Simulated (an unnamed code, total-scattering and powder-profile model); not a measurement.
## The PDF of Mg₂TiMn₄Co

Space group Cmmm (no. 65), a = 6.1266 Å, b = 8.5946 Å, c = 4.3058 Å.

| site | atom | x | y | z |
| --- | --- | --- | --- | --- |
| 2d | Co | 0 | 0 | 1/2 |
| 4g | Mn | 0.7637 | 0 | 0 |
| 4f | Mn | 3/4 | 3/4 | 1/2 |
| 2c | Ti | 0 | 1/2 | 1/2 |
| 4i | Mg | 0 | 0.2526 | 0 |

A made-up structure: cell and coordinates come from a PBE relaxation of a made-up starting structure.

G(r) = 4πr[ρ(r) − ρ₀] is calculated in real space: each pair gives a Gaussian of variance (Ui + Uj)(1 − δ₂/r² + Qbroad²r²) and weight bi bj/⟨b⟩², damped by exp(−(Qdamp r)²/2) and cut at Qmax. Settings: X-ray weights (bi = Z), Uiso Co 0.0075, Mn 0.0068, Ti 0.0076, Mg 0.0093 Å², Qmax 18 Å⁻¹, Qdamp 0.045 Å⁻¹, Qbroad 0.017 Å⁻¹, δ₂ 1 Å², r up to 20.0 Å.

Predict G(r) up to 20 Å.

| maximum (Å) | G (Å⁻²) | heaviest pairs near it |
| --- | --- | --- |
| 2.63 | 7.3 | Co–Mn 2.595 to 2.639 Å, 8 per Co on average; Mn–Mg 2.610 to 2.670 Å, 4 per Mn on average; Mn–Ti 2.639 to 2.692 Å, 2 per Mn on average |
| 3.06 | 3.5 | Mn–Mn 3.043 to 3.063 Å, 5 per Mn on average; Co–Mg 3.057 Å, 4 per Co on average; Co–Ti 3.063 Å, 2 per Co on average |

Weights bi bj/⟨b⟩² an atom pair: Co–Co 1.56, Co–Mn 1.44, Co–Ti 1.27, Co–Mg 0.69, Mn–Mn 1.34, Mn–Ti 1.18, Mn–Mg 0.64, Ti–Ti 1.03, Ti–Mg 0.56, Mg–Mg 0.31.

Further pairs under 3.3 Å, not among the heaviest above: Mn–Mn 2.896 Å, 0.5 per Mn.

Maxima of clear prominence from the shortest distance on, r in Å (G in Å⁻²): 2.63 (7.3), 3.06 (3.5), 4.30 (4.9), 5.08 (10.8), 6.10 (-1.9), 6.73 (11.3), 7.47 (3.3), 7.92 (5.0), 9.06 (14.1), 9.64 (-0.8), 10.06 (4.3), 10.92 (7.8), 11.69 (7.6), 12.53 (4.5), 13.20 (5.4), 13.91 (10.2), 14.46 (-1.9), 15.17 (4.9), 15.71 (7.0), 16.40 (5.4), 17.46 (9.0), 17.96 (4.4), 18.90 (2.9), 19.53 (1.8), 19.91 (4.5).

r (Å), G (Å⁻²) and a bar:
```
     1.00      -1.02 ##########
     1.20      -0.98 ##########
     1.60      -1.51 #########
     1.80      -1.40 #########
     2.20      -1.62 #########
     2.40      -1.06 ##########
     2.60       7.05 ######################
     3.00       3.00 ################
     3.20       0.39 ############
     3.40      -2.92 #######
     3.80      -3.16 #######
     4.00      -3.39 ######
     4.40       2.86 ################
     4.60      -3.31 #######
     4.80      -2.39 ########
     5.20       7.37 #######################
     5.40      -1.18 ##########
     5.60      -4.68 ####
     6.00      -2.80 #######
     6.20      -2.83 #######
     6.60       6.77 ######################
     6.80       9.84 ##########################
     7.00      -1.91 #########
     7.40       2.06 ###############
     7.60      -0.19 ###########
     7.80       1.32 #############
     8.20      -5.67 ###
     8.40      -5.98 ###
     8.80      -1.80 #########
     9.00      12.34 ##############################
     9.20       6.62 #####################
     9.60      -0.97 ##########
     9.80      -2.12 ########
    10.00       3.52 #################
    10.40      -6.59 ##
    10.60      -5.12 ####
    11.00       5.52 ####################
    11.20      -3.09 #######
    11.40       3.34 ################
    11.80       3.65 #################
    12.00      -7.65 
    12.20      -7.16 #
    12.60       3.07 ################
    12.80      -2.47 ########
    13.20       5.43 ####################
    13.40      -1.80 #########
    13.60      -4.08 #####
    14.00       7.36 #######################
    14.20      -4.47 #####
    14.40      -2.20 ########
    14.80      -6.60 ##
    15.00      -0.50 ###########
    15.40       0.71 #############
    15.60       5.18 ###################
    15.80       5.28 ###################
    16.20      -4.50 #####
    16.40       5.37 ####################
    16.60      -0.44 ###########
    17.00      -5.61 ###
    17.20      -5.83 ###
    17.60       3.79 #################
    17.80       0.62 ############
    18.00       4.09 ##################
    18.40      -1.84 #########
    18.60      -1.66 #########
    18.80       1.42 ##############
    19.20      -5.56 ###
    19.40      -0.91 ##########
    19.80       2.31 ###############
    20.00       2.49 ###############
```

Run time: 8.9 min on 4 threads of Arm Neoverse V2, shared host (unnamed code, cell relaxation, PBE, spin-polarised, Mg2TiMn4Co, 8 atoms, k-mesh 6×6×6, cutoff 420 eV).

[Logs are printed without paths, hosts, clocks, repeated set-up lines and the standing remarks that a program may print on its own settings, such as how far it seeks lower states.]

[A formula made up here can match a known compound.]
